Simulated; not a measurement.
# CdInI3 (model cell, started as cubic perovskite with Cd in the octahedra): phonon inputs changed

Wanted: the effect of changed and faulty phonon settings on CdInI3 (model cell, started as cubic perovskite with Cd in the octahedra).

Main program and level: unnamed code; DFT PBEsol, scalar-relativistic, plane waves, PAW; PAW set soft_1.

The structure was built from a prototype and need not be the compound's stable phase.

### 1. Starting point

Symmetry: Pm-3m, No. 221, cubic system. Conventional cell: a = 5.778 Å, b = 5.778 Å, c = 5.778 Å, α = 90.00°, β = 90.00°, γ = 90.00°. Nearest to In lie 12 I at 4.09 Å. Cd has 6 I at 2.89 Å nearest. Nearest to I lie 2 Cd at 2.89 Å. Farther neighbours and most contacts between anions are not listed.

### 2. Zone-centre response

The cell comes from relaxations at this level that are not shown. The zone centre comes first: it holds the modes that light can see, as far as symmetry allows. No field response is asked, since the mesh shows no gap.

The input, input.yaml:

```yaml
crystal:
  lattice:
    - [5.777575321, 0.0, 0.0]
    - [0.0, 5.777575321, 0.0]
    - [0.0, 0.0, 5.777575321]
  atoms:
    - { symbol: In, position: [0.0, 0.0, 0.0] }
    - { symbol: Cd, position: [0.5, 0.5, 0.5] }
    - { symbol: I, position: [0.5, 0.5, 0.0] }
    - { symbol: I, position: [0.5, 0.0, 0.5] }
    - { symbol: I, position: [0.0, 0.5, 0.5] }
kpoints:
  mp_grid: { grid: [6, 6, 6] }
hamiltonian:
  xc: pbesol
  pseudopotentials: { kind: paw, paw: { folder: soft_1 }, xc_functional: pbe }
scf:
  occupations: { method: methfessel_paxton, width: 0.2 }
output:
  eigenvalues: true
phonons:
  method: dfpt
```

Launch:

```sh
> dft run input.yaml --threads 4 --pin off --max-ram 16384MiB --backend cpu --events-out ev --progress --plain --runs-dir out
```

Numbers of over 12 decimals in the logs are rounded to 6 here.

Log:

```text
zone centre: on kpoints.mp_grid the ground state, and the responses unless they are solved on pairs of k-points, stand on 64 of the mesh's 216 k-points, reduced under 8 symmetry operations, with k and −k counted as one. Each operation leaves every solved displacement unchanged or reverses it
Engine: dft, aarch64-unknown-linux-gnu
Pseudopotentials: kind: paw
Pseudopotential: In, paw, valence charge 13, recommended cutoff 420 eV (normal), soft_1/In.paw
Pseudopotential: Cd, paw, valence charge 20, recommended cutoff 420 eV (normal), soft_1/Cd.paw
Pseudopotential: I, paw, valence charge 17, recommended cutoff 420 eV (normal), soft_1/I.paw
Functional definition: PBEsol
  exchange = pbesol_x
  correlation = pbesol_c
Crystal: 5 atoms, lattice volume = 192.858 Å³
Basis set: ecut = 420 eV, 3791 PW (Γ), exchange–correlation on 80×80×80 points (8 copies of the dense FFT grid, shifted against one another)
Bands: 51, of which v1, the nominal top of the filled ones, is band 42 counted from 1 (41 counted from 0)
Symmetry: 48 space group operations
k-points: 64 of 216 (irreducible under 8 space group operations)
Non-local potential: In, projectors of the file, l = 0: 2, l = 1: 2, l = 2: 2, l = 3: 1
Non-local potential: Cd, projectors of the file, l = 0: 3, l = 1: 2, l = 2: 2, l = 3: 1
Non-local potential: I, projectors of the file, l = 0: 2, l = 1: 2, l = 2: 2, l = 3: 1
PAW form: soft (Blöchl's): semilocal exchange-correlation on the pseudo side does not see the compensation charge
PAW frozen core: In, regenerated for the run's functional, and the local potential with it (the file was generated under x = pbe(κ = 0.804, μ = 0.219515), c = pbe(β = 0.066725))
PAW frozen core: Cd, regenerated for the run's functional, and the local potential with it (the file was generated under x = pbe(κ = 0.804, μ = 0.219515), c = pbe(β = 0.066725))
PAW frozen core: I, regenerated for the run's functional, and the local potential with it (the file was generated under x = pbe(κ = 0.804, μ = 0.219515), c = pbe(β = 0.066725))
PAW one-centre angular grid: In, 590 points (default); XC on 64 Gauss nodes
PAW one-centre angular grid: Cd, 590 points (default); XC on 64 Gauss nodes
PAW one-centre angular grid: I, 590 points (default); XC on 64 Gauss nodes
Initial density: superposition of atomic densities (chi_scale 0.1, normalization cell, long waves kept (reshape's long-wave potential 0.00 eV rms))
Initial wavefunctions: pseudopotential atomic-orbital guess
Functional: x = pbesol(κ = 0.804, μ = 0.123457), c = pbesol(β = 0.046)
SCF iter   1: F=—  HF=-36010.487456 eV  |F-HF|=—  |Δ(HF+E_count)|=         —  Δρ=4.48e-2  dr2=5.40e0  ethr=3.10e-3  ⟨swp⟩=9.2  Hψ=14124  notcnv=0
preconditioner: auto → Kerker (q_TF=auto, 2.375 Å⁻¹)  [metal: Δε(μ)=0.130 eV  Ē_g=12.925 eV  σ=0.200 eV  W_gap=0.45  n_scr=32 (ndim 8)  ℏωp=18.1 eV  f_vac=0.057  D(μ)=0.91/eV (n_scr^D=0)]
SCF iter   2: F=—  HF=-36008.804548 eV  |F-HF|=—  |Δ(HF+E_count)|=    1.68e0  S|Δr|=    0.00e0  Δρ=1.65e-2  dr2=1.01e0  ethr=3.10e-3  ⟨swp⟩=3.0  Hψ=7512  notcnv=0  defer=260
preconditioner: auto → Resta (q_TF=auto, 2.375 Å⁻¹)  ε∞=3.1  [insulator: Δε(μ)=0.191 eV  Ē_g=12.471 eV  σ=0.200 eV  W_gap=0.65  n_scr=32 (ndim 8)  ℏωp=18.1 eV  f_vac=0.051  D(μ)=0.49/eV (n_scr^D=0)  ε∞_Penn≈3.1]
SCF iter   3: F=—  HF=-36008.474791 eV  |F-HF|=—  |Δ(HF+E_count)|=   3.30e-1  S|Δr|=    0.00e0  Δρ=3.68e-3  dr2=3.52e-2  ethr=1.20e-3  ⟨swp⟩=2.9  Hψ=4542  notcnv=0  defer=260
SCF iter   4: F=—  HF=-36008.479366 eV  |F-HF|=—  |Δ(HF+E_count)|=   4.57e-3  S|Δr|=    0.00e0  Δρ=1.18e-3  dr2=2.76e-3  ethr=4.19e-5  ⟨swp⟩=2.0  Hψ=6367  notcnv=0  defer=260
SCF iter   5: F=—  HF=-36008.480154 eV  |F-HF|=—  |Δ(HF+E_count)|=   7.89e-4  S|Δr|=    0.00e0  Δρ=4.00e-4  dr2=4.08e-4  ethr=3.29e-6  ⟨swp⟩=2.0  Hψ=5593  notcnv=0  defer=260
SCF iter   6: F=—  HF=-36008.480051 eV  |F-HF|=—  |Δ(HF+E_count)|=   1.04e-4  S|Δr|=    0.00e0  Δρ=8.79e-5  dr2=2.08e-5  ethr=4.86e-7  ⟨swp⟩=2.0  Hψ=5429  notcnv=0  defer=260
SCF iter   7: F=—  HF=-36008.480065 eV  |F-HF|=—  |Δ(HF+E_count)|=   1.41e-5  S|Δr|=    0.00e0  Δρ=2.12e-5  dr2=8.68e-7  ethr=2.48e-8  ⟨swp⟩=2.0  Hψ=4469  notcnv=0  defer=260
SCF iter   8: F=—  HF=-36008.480079 eV  |F-HF|=—  |Δ(HF+E_count)|=   1.42e-5  S|Δr|=    0.00e0  Δρ=6.55e-6  dr2=9.71e-8  ethr=1.03e-9  ⟨swp⟩=2.0  Hψ=5429  notcnv=0  defer=260
SCF iter   9: F=—  HF=-36008.480079 eV  |F-HF|=—  |Δ(HF+E_count)|=   1.05e-7  S|Δr|=    0.00e0  Δρ=2.69e-6  dr2=1.70e-8  ethr=1.16e-10  ⟨swp⟩=2.0  Hψ=4469  notcnv=0  defer=260
SCF iter  10: F=—  HF=-36008.480079 eV  |F-HF|=—  |Δ(HF+E_count)|=   1.30e-8  S|Δr|=    0.00e0  Δρ=5.30e-7  dr2=8.35e-10  ethr=2.02e-11  ⟨swp⟩=2.0  Hψ=5397  notcnv=0  defer=260
SCF iter  11: F=—  HF=-36008.480079 eV  |F-HF|=—  |Δ(HF+E_count)|=   1.41e-9  S|Δr|=    0.00e0  Δρ=1.06e-7  dr2=2.73e-11  ethr=1.00e-12  ⟨swp⟩=2.0  Hψ=4108  notcnv=0  defer=260
SCF iter  12: F=-36008.480079 eV  HF=-36008.480079 eV  |F-HF|=7.28e-12  |Δ(HF+E_count)|=  3.64e-11  S|Δr|=    0.00e0  Δρ=3.80e-8  dr2=2.41e-12  ethr=1.00e-12  ⟨swp⟩=15.7  Hψ=19149  notcnv=0
SCF 1 converged in 12 iterations: F = -36008.480079 eV  dr2 = 2.41e-12
  greatest PAW one-centre occupation: 1.000 electrons in one spin orbital (limit 2), on the Cd atom at site 1 (counted from 0), in its partial waves of l = 0
DFPT response loops at Γ: preconditioner auto → Kerker (q_TF=auto, 2.375 Å⁻¹) (partly filled bands, converged f_vac=0.064); β = 1.00, the filter's whole step (`scf.mixing.beta` (0.50) is not read by the response loops under this deck's `scf.mixing.preconditioner`; to damp them name `kerker` or `kerker_dos`, under which they read `scf.mixing.beta`, and type it under 1.00, their step now; both keys bind the ground state too); Broyden in place of MSR1
SCF converged after 12 iterations
Stability not checked: this state was not tested for a lower state beside it, because cold or Methfessel-Paxton smearing, or corrected tetrahedra, fill the levels in a way that the test cannot read (fill_not_monotonic; see scf.lower_state_search)
Free energy (F): -36008.480079 eV
Harris-Foulkes:  -36008.480079 eV  (|F-HF|=7.28e-12)
Internal energy: -36008.492130 eV  (E = F + TS)
E sigma→0 (E₀):  -36008.483092 eV
Entropy (-TS):   0.012051 eV (2.410 meV/atom)
Fermi energy:    5.508385 eV
Step filling:    the computed levels leave a gap of 0.0000 eV = 0.0 smearing widths at the electron count; against every level under it full and every level over it empty, smearing changes F+E_penalty+E_count by +3.304 meV and its σ→0 estimate by +0.291 meV
--- Per-component energies (eV) ---
  E_band       = -1760.180990
  E_kinetic    = 1130.594182
  E_local      = -12716.899473  (includes V_loc(G=0)·N_el)
  E_nonlocal   = 805.397887
  E_hartree    = 5724.339032
  E_xc         = -618.589568
  E_vxc        = -617.094040  (∫ρ·V_xc dr)
  E_paw        = -22272.960917  (= ΣΔE_a)
  E_vpaw       = -1810.850567  (= ΣTr[D̂ρ^β])
  E_aug_tail   = -0.006949  (compensation charges beyond the density's cutoff)
  E_ewald      = -8062.180596
  E_core_change = 1.814272  (= ΣΔE_core)
  E_smearing   = 0.012051  (= −TS)
  E_closure    = -0.000000  (closes the sum)
  Σ components = -36008.480079   (vs F -36008.480079, Δ=0.00e0)
--- Band table (eV; the first three rows and the last of 64) ---
  k-point 0: bands = [... 38 lower, 4.5688, 4.7310, 4.7310, 4.7310, 5.2304, 9.4535, 9.4535, 9.4535, ... 5 higher]
  k-point 1: bands = [... 38 lower, 4.4919, 4.5052, 4.7050, 4.7050, 6.1415, 8.8748, 9.2496, 9.2496, ... 5 higher]
  k-point 2: bands = [... 38 lower, 4.3858, 4.4106, 4.7320, 4.7320, 7.4442, 8.1236, 8.9451, 8.9451, ... 5 higher]
  k-point 63: bands = [... 38 lower, 5.3892, 5.4530, 5.4530, 5.4530, 9.5479, 9.5479, 9.5479, 9.6474, ... 5 higher]
--- Phonons (Γ-DFPT): 4 representative perturbations + reference, on 64 of 216 k-points (Σ response iterations 12) ---
  k mesh reduced under 8 symmetry operations, with k and −k counted as one. Each operation leaves every solved displacement unchanged or reverses it
  ASR residual: 1.013e-4 → 0.000e0 eV/Å²; symmetrization residual: 5.049e-5 eV/Å²
  ASR residual per site (eV/Å²): 1.01e-4 6.42e-5 5.15e-5 5.15e-5 5.15e-5
  Γ frequencies (cm⁻¹): -51.03 -51.03 -51.03 -11.81 -11.81 -11.81 0.00 0.00 0.00 18.94 18.94 18.94 140.36 140.36 140.36
  non-analytic LO–TO correction: not included (Born effective charges unavailable; polar crystals: no LO–TO splitting at Γ)
```

It took 86 s on 4 threads of Arm Neoverse V1, shared host; peak memory 2 GiB.

In the SCF lines HF is the Harris–Foulkes energy and dr2 the Hartree energy of the density residual, in eV; the loop may stop once dr2 is under the threshold and the program's other checks hold. Hψ counts applications of the Hamiltonian.

Numbers from this step:

| Property | Result |
| --- | --- |
| volume per atom | 38.57 Å³ |
| gap on the k-mesh | 0 eV |
| sum-rule residual before enforcement | 1.01e-4 eV/Å² |
| point group | m-3m |
| highest optical mode at the zone centre (no LO-TO term) | 140.4 cm⁻¹ |
| lowest optical zone-centre mode | -51.03 cm⁻¹ |

Patterns of degenerate modes are one choice out of their space. Modes at Γ, with each element's share of the kinetic energy (negative means imaginary):

| mode | frequency (cm⁻¹) | symmetry | In % | Cd % | I % |
| --- | --- | --- | --- | --- | --- |
| 1 | -51.0 | T1u | 69 | 0 | 31 |
| 2 | -51.0 | T1u | 69 | 0 | 31 |
| 3 | -51.0 | T1u | 69 | 0 | 31 |
| 4 | -11.8 | T2u | 0 | 0 | 100 |
| 5 | -11.8 | T2u | 0 | 0 | 100 |
| 6 | -11.8 | T2u | 0 | 0 | 100 |
| 7 | 0.0 | acoustic | 19 | 18 | 63 |
| 8 | 0.0 | acoustic | 19 | 18 | 63 |
| 9 | 0.0 | acoustic | 19 | 18 | 63 |
| 10 | 18.9 | T1u | 12 | 48 | 39 |
| 11 | 18.9 | T1u | 12 | 48 | 39 |
| 12 | 18.9 | T1u | 12 | 48 | 39 |
| 13 | 140.4 | T1u | 0 | 33 | 67 |
| 14 | 140.4 | T1u | 0 | 33 | 67 |
| 15 | 140.4 | T1u | 0 | 33 | 67 |

Displacements in mode 2 (-51.0 cm⁻¹), the largest set to 1:
```
In1 -0.03  1.00  0.67
Cd2  0.00  0.07  0.05
I3   0.01 -0.45 -0.05
I4   0.01 -0.08 -0.30
I5   0.00 -0.45 -0.30
```

Displacements in mode 14 (140.4 cm⁻¹), the largest set to 1:
```
In1  0.00  0.00 -0.02
Cd2  0.00 -0.02 -0.76
I3   0.00  0.00  1.00
I4   0.00  0.03 -0.16
I5   0.00  0.00 -0.16
```

Before it was imposed, the acoustic sum rule was missed by 1.0e-4 eV/Å². Small misses are needed for a sound result but don't prove that mesh and cutoff are converged. The lowest optical mode is imaginary, 51.0i cm⁻¹, so the energy falls along it.

### 3. Response at finite wavevector

Stability and thermal properties need the whole zone. Linear response on a 2×2×2 q mesh gives force constants as far as a supercell of that size would.

input.yaml, as its differences from that of step 2:

```diff
@@ -22 +22,8 @@
   method: dfpt
+  qmesh: [2, 2, 2]
+  temperatures: { t_max: 1000, t_step: 50 }
+  qpath:
+    path:
+      - [[0.0, 0.0, 0.0], [0.0, 0.5, 0.0], [0.5, 0.5, 0.0], [0.0, 0.0, 0.0], [0.5, 0.5, 0.5], [0.0, 0.5, 0.0]]
+      - [[0.5, 0.5, 0.5], [0.5, 0.5, 0.0]]
+    npoints: 10
```

Log:

```text
[...]
Crystal: 5 atoms, lattice volume = 192.858 Å³
Basis set: ecut = 420 eV, 3791 PW (Γ), exchange–correlation on 80×80×80 points (8 copies of the dense FFT grid, shifted against one another)
Bands: 51, of which v1, the nominal top of the filled ones, is band 42 counted from 1 (41 counted from 0)
Symmetry: 48 space group operations
k-points: 20 of 216
[...]
SCF iter   1: F=—  HF=-36010.487465 eV  |F-HF|=—  |Δ(HF+E_count)|=         —  Δρ=4.48e-2  dr2=5.39e0  ethr=3.10e-3  ⟨swp⟩=9.7  Hψ=4465  notcnv=0
[...]
SCF iter  12: F=-36008.480079 eV  HF=-36008.480079 eV  |F-HF|=7.28e-12  |Δ(HF+E_count)|=  1.46e-11  S|Δr|=    0.00e0  Δρ=3.60e-8  dr2=2.19e-12  ethr=1.00e-12  ⟨swp⟩=15.5  Hψ=5982  notcnv=0
SCF 1 converged in 12 iterations: F = -36008.480079 eV  dr2 = 2.19e-12
[...]
iter 1 solved again at ethr=9.24e-7 eV; its pass at ethr=3.10e-3 eV (dr2=7.76e-4 eV) is discarded
SCF iter   1: F=—  HF=-36008.480053 eV  |F-HF|=—  |Δ(HF+E_count)|=         —  Δρ=1.79e-6  dr2=4.13e-9  ethr=9.24e-7  ⟨swp⟩=3.1  Hψ=6905  notcnv=0
eigensolver tolerance schedule: the retry pair's looser diagonalisation over-reported the residual by 187995.92 of it (diagonalisation noise at an unbounded share of the residual, at the tolerance the schedule requests for it); recorded, not acted on — ethr = c·dr2/N_el stays at c = 1.0e-1
[...]
SCF iter   2: F=—  HF=-36008.480079 eV  |F-HF|=—  |Δ(HF+E_count)|=   2.65e-5  S|Δr|=    0.00e0  Δρ=1.15e-6  dr2=2.07e-9  ethr=4.91e-12  ⟨swp⟩=4.6  Hψ=3124  notcnv=0
[...]
SCF iter   9: F=-36008.480079 eV  HF=-36008.480079 eV  |F-HF|=0.00e0  |Δ(HF+E_count)|=  2.91e-11  S|Δr|=    0.00e0  Δρ=6.53e-8  dr2=5.53e-12  ethr=1.00e-12  ⟨swp⟩=1.8  Hψ=2523  notcnv=0
SCF 2 converged in 9 iterations: F = -36008.480079 eV  dr2 = 5.53e-12
phonons: the bands overlap, so this run is a metal and interpolates without the dipole-dipole term. If the crystal is really an insulator or semiconductor, its LO-TO splitting is missing
NSCF: frozen V_eff on 20 k-points
[...]
DFPT response loops at q = (0, 0, 0) (fractional): preconditioner auto → Kerker (q_TF=auto, 2.375 Å⁻¹) (partly filled bands, converged f_vac=0.064); β = 1.00, the filter's whole step (`scf.mixing.beta` (0.50) is not read by the response loops under this deck's `scf.mixing.preconditioner`; to damp them name `kerker` or `kerker_dos`, under which they read `scf.mixing.beta`, and type it under 1.00, their step now; both keys bind the ground state too); Broyden in place of MSR1
[...]
SCF converged after 12 iterations
[...]
Free energy (F): -36008.480079 eV
[...]
Internal energy: -36008.492130 eV  (E = F + TS)
E sigma→0 (E₀):  -36008.483092 eV
Entropy (-TS):   0.012051 eV (2.410 meV/atom)
Fermi energy:    5.508385 eV
[...]
--- Band table (eV; the first three rows and the last of 20) ---
  k-point 0: bands = [... 38 lower, 4.5688, 4.7310, 4.7310, 4.7310, 5.2304, 9.4535, 9.4535, 9.4535, ... 5 higher]
  k-point 1: bands = [... 38 lower, 4.4919, 4.5052, 4.7050, 4.7050, 6.1415, 8.8748, 9.2496, 9.2496, ... 5 higher]
  k-point 2: bands = [... 38 lower, 4.3858, 4.4106, 4.7320, 4.7320, 7.4442, 8.1236, 8.9451, 8.9451, ... 5 higher]
  k-point 19: bands = [... 38 lower, 5.3892, 5.4530, 5.4530, 5.4530, 9.5479, 9.5479, 9.5479, 9.6474, ... 5 higher]
--- Phonons (Γ-DFPT): 4 representative perturbations + reference (Σ response iterations 12) ---
  ASR residual: 1.197e-4 → 0.000e0 eV/Å²; symmetrization residual: 5.461e-5 eV/Å²
  ASR residual per site (eV/Å²): 1.20e-4 5.57e-5 4.95e-5 4.95e-5 4.95e-5
[...]
--- Phonons (arbitrary-q DFPT): 4 irreducible q on the 2×2×2 mesh ---
  q = [0.0000, 0.0000, 0.0000] (star 1, of the zone-centre solve; hermiticity 1.85e-5, symmetrization 1.90e-11): -51.03 -51.03 -51.03 -11.81 -11.81 -11.81 -0.00 0.00 0.00 18.94 18.94 18.94 140.36 140.36 140.36
  q = [0.0000, 0.0000, -0.5000] (star 3, 9 solved perturbations in 504 linear systems a pass and spin channel, the states on 64 of 216 k-point pairs; hermiticity 1.73e-5, symmetrization 3.18e-8): -44.60 -44.60 -15.86 -15.86 -15.48 -9.00 20.68 20.68 27.81 27.81 33.91 111.95 122.41 140.75 140.75
[...]
sum rule: each row above includes the acoustic sum rule's correction from the zone centre's row sums; it moved no ω² by more than (0.53 cm⁻¹)²
  mesh force constants: q→R imaginary residual 3.13e-18; ASR residual 1.197e-4 → 0.000e0 eV/Å²; symmetrization residual 9.770e-15 eV/Å²
  interpolated dispersion: 62 rows × 15 modes
  density of states and harmonic sums: on the 12×12×12 q-mesh, interpolated from the force constants of a 2×2×2 supercell (no non-analytic term)
  largest difference from the sums on the solved wave vectors: F 1.07e-1 eV, S 1.16e-4 and C_V 1.55e-5 eV/K
  zero-point energy: 0.043414 eV/cell   skipped modes (ω ≤ 0): 480, of them read as no rigid motion or as one in doubt: 477 (5.733e0 modes/cell left out, lowest -51.03 cm⁻¹)   left out of the sums: 3.82e-1 of the cell's modes: C_V's classical limit lies that fraction below 3 k_B per atom; for a crystal, a wire or a layer, F and S can be off by more, and a phonons.interpolated_qmesh denser along its periods is the remedy for the sampling
```

It took 7 min on 4 threads; peak memory 1.8 GiB; 27 min of CPU time.

This step gave:

| Item | Value |
| --- | --- |
| sum-rule residual before enforcement | 1.20e-4 eV/Å² |
| lowest frequency on the path | -51.03 cm⁻¹ |
| highest frequency on the path or at a solved wavevector | 150.9 cm⁻¹ |
| lowest mode on the q mesh (acoustic modes at Γ apart) | -51.03 cm⁻¹ |

Frequencies (cm⁻¹) solved at each irreducible wavevector; negative means imaginary. Frequencies by wavevector, by row:

| q in reciprocal lattice units | star | mode 1 | mode 2 | mode 3 | mode 4 | mode 13 | mode 14 | mode 15 |
| --- | --- | --- | --- | --- | --- | --- | --- | --- |
| 0 0 0 | 1 | -51 | -51 | -51 | -11.8 | 140.4 | 140.4 | 140.4 |
| 0 0 -0.5 | 3 | -44.6 | -44.6 | -15.9 | -15.9 | 122.4 | 140.8 | 140.8 |
| 0 -0.5 -0.5 | 3 | -45.6 | -45.6 | -45 | -36 | 114 | 137.4 | 141.2 |
| -0.5 -0.5 -0.5 | 1 | -48.6 | -48.6 | -48.6 | -44.3 | 117.4 | 117.4 | 148.1 |

Symmetry leaves 4 wavevectors to solve. The lowest mode among them, the acoustic zeros apart, lies at Γ and is imaginary, 51.0i cm⁻¹, so the energy falls along it.

(Part 1 of 2 ends here.)

[Logs are printed without paths, hosts, clocks, repeated set-up lines and the standing remarks that a program may print on its own settings, such as how far it seeks lower states.]

[Hosts, paths, dates, database ids (printed as entryN), source tags and the programs' standing remarks are cut or masked in the printed files.]
